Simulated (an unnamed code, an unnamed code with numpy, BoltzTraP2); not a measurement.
# KLiF2 (invented, started as alpha-NaFeO2): Seebeck coefficient, 600 K against p-type doping, fitted and tested on a withheld row

System: KLiF2 (invented, started as alpha-NaFeO2), 1 Li, 1 K and 2 F in the cell, space group R-3m. Cell as run: a = 5.792, b = 5.792, c = 5.792 Å, angles 31.7, 31.7, 31.7°, 4 atoms. From the study “Band extrema and thermoelectric coefficients of KLiF2 (invented, started as alpha-NaFeO2)”.

Method: DFT LDA, scalar-relativistic, plane waves, PAW (unnamed code). Settings shared by all rows: cutoff 420 eV. At 300 K and 1e18 cm⁻³ the holes give a Lorenz number of 3.57e-8 V²/K², against 1.86e-8 for one parabolic band: non-parabolic or further bands raise it, and so does an edge that the interpolation resolves poorly, so the value is rough. Semilocal functionals usually give gaps that are too small, and light masses that are too light along with them. The structure was built on a prototype and is not known to exist; its stability against other structures was not tested.

Boltzmann transport in rigid bands with a constant relaxation time, without phonon drag. Mean of the diagonal.

Computed values, one withheld:

```csv
p-type doping (cm⁻³),"Seebeck coefficient, 600 K (μV/K)"
1.000e17,?
1.000e18,921.5
3.000e18,826.8
1.000e19,723.2
3.000e19,628.7
1.000e20,525.6
3.000e20,432.7
1.000e21,333.9
```

**Question.** What Seebeck coefficient, 600 K should the row at p-type doping = 1.000e17 cm⁻³ hold? Fit a suitable law to the other rows.

**Law.** For a non-degenerate semiconductor the Seebeck coefficient moves by (k/e) ln 10 = 198 μV/K for each decade of carriers, a straight line in log10 n. Only rows with |S| over 200 μV/K (a picked bound, near the onset of degeneracy) and past any maximum of |S| are used. In symbols, S = c0 + c1 log10 n, with Seebeck coefficient, 600 K in μV/K.

**Fit.** Least squares on 7 rows: the means are 19.4901 for log10 n and 627.486 for the value; the sums about the means are Sxx = 7.00091 and Sxy = -1374.43. So c1 = Sxy/Sxx = -196.322 and c0 = 627.486 − c1 × 19.4901 = 4453.83.

```csv
p-type doping (cm⁻³),log10 n,computed,fit,computed − fit
1.000e18,18,921.5,920.03,1.47
3.000e18,18.477,826.8,826.39,0.41
1.000e19,19,723.2,723.71,-0.51
3.000e19,19.477,628.7,630.07,-1.37
1.000e20,20,525.6,527.39,-1.79
3.000e20,20.477,432.7,433.74,-1.04
1.000e21,21,333.9,331.07,2.83
```

The slope is -196 μV/K a decade, 99 % of the non-degenerate 198.

**Prediction.** At p-type doping = 1.000e17 cm⁻³, log10 n = 17, so the law predicts 1116.36 μV/K. The computed value is 1119.9 μV/K, 3.54 above the prediction (0.3 % of it). The row lies beyond the fitted rows, so this is an extrapolation. The miss is 2.3 times the rms residual of the fit, 1.55.

Wall times in the study that this comes from, which may hold more runs than are used here (unnamed code, LDA, KLiF2, 4 atoms, cutoff 420 eV), all on 2 threads of Arm Neoverse V2, shared host:

| run | k-mesh | dense mesh | runs | wall time |
| --- | --- | --- | --- | --- |
| SCF | 6×6×6 | – | 1 | 0.76 s |
| cell relaxation | 9×9×9 | – | 4 | 4.9 to 14 s each |
| SCF | 9×9×9 | – | 1 | 12 s |
| SCF, dense-mesh levels and bands, from a saved state | 9×9×9 | 18×18×18 | 1 | 9.4 s |
| SCF and states at listed k-points, from a saved state | 9×9×9 | – | 3 | 2 to 4.6 s each |

[Launcher and loader lines and one remark on files are left out of these logs.]

[Logs are printed without paths, hosts, clocks, repeated set-up lines and the standing remarks that a program may print on its own settings, such as how far it seeks lower states.]

[Hosts, paths, dates, database ids (printed as entryN), source tags and the programs' standing remarks are cut or masked in the printed files.]
